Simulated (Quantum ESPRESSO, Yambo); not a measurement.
Planning a run of Quantum ESPRESSO 7.5 on WSeS (2H monolayer (Janus)). The input:

```
&control
  calculation = 'nscf'
  prefix = 'x'
  outdir = 'o'
  pseudo_dir = 'pseudo'
/
&system
  ibrav = 0
  nat = 3
  ntyp = 3
  ecutwfc = 104.0
  nbnd = 90
  force_symmorphic = .true.
/
&electrons
  conv_thr = 1e-9
  electron_maxstep = 80
  diago_full_acc = .true.
  diago_thr_init = 5e-6
/
ATOMIC_SPECIES
  W 183.84 W.upf
  S 32.06 S.upf
  Se 78.971 Se.upf
CELL_PARAMETERS angstrom
  3.1877019780 -0.0000000001 0.0000000000
  -1.5938509889 2.7606308927 0.0000000000
  0.0000000000 0.0000000000 16.0000000000
ATOMIC_POSITIONS crystal
  W 0.3333333333 0.6666666667 0.5037174923
  S 0.6666666667 0.3333333333 0.6012393929
  Se 0.6666666667 0.3333333333 0.3950431147
K_POINTS automatic
  6 6 1 0 0 0
```

```sh
OMP_NUM_THREADS=1 mpirun -n 8 pw.x -nk 4 -in pw.in > pw.out
```

Q: How long will it take on 8 MPI ranks of Arm Neoverse V2, shared host, and how much memory?

It took 22 s; on shared hardware allow 11 s to 44 s. Peak host memory was 1.0 GiB.

[Paths, hosts, dates, memory and timing lines, banners, echoed tables and standing remarks are left out of the program output.]

[Logs are printed without paths, hosts, clocks, repeated set-up lines and the standing remarks that a program may print on its own settings, such as how far it seeks lower states.]

[Runs of the session that timed out or met a known fault of the program may be left out.]

[Hosts, paths, dates, database ids (printed as entryN), source tags and the programs' standing remarks are cut or masked in the printed files.]
